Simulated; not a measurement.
# Calculated records

```
SrBe2Ge2: relaxing a made-up structure
1.0
    -2.07253    2.07253    5.05355
     2.07253   -2.07253    5.05355
     2.07253    2.07253   -5.05355
Sr Ge Be
1 2 2
Direct
  0.00000 0.00000 0.00000
  0.36875 0.36875 0.00000
  0.63125 0.63125 0.00000
  0.75000 0.25000 0.50000
  0.25000 0.75000 0.50000
# method: DFT, PBE, plane-wave PAW, files of the set soft_1, scalar-relativistic, no spin, cell and ions relaxed at zero pressure; PAW set soft_1 (and 1 further level or step)
# program: unnamed code
# settings of one run: cutoff 420 eV, 9×9×9 k-mesh, Fermi-Dirac occupations, smearing width 0.05 eV, PAW set soft 1
# cost: 2 runs, 17 s in all on 4 threads of Intel Xeon 6975P-C (Granite Rapids), shared host (the runs of this entry)
# notes: Bands cross the Fermi level, so it is a metal or semimetal at this level.
# space group, relaxed: I4/mmm
# conventional cell: a = 4.145, b = 4.145, c = 10.107 Å; α = 90.0°, β = 90.0°, γ = 90.0°
# volume per atom: 17.37 Å³ (guess 17.59)
```

[Logs are printed without paths, hosts, clocks, repeated set-up lines and the standing remarks that a program may print on its own settings, such as how far it seeks lower states.]

[Hosts, paths, dates, database ids (printed as entryN), source tags and the programs' standing remarks are cut or masked in the printed files.]
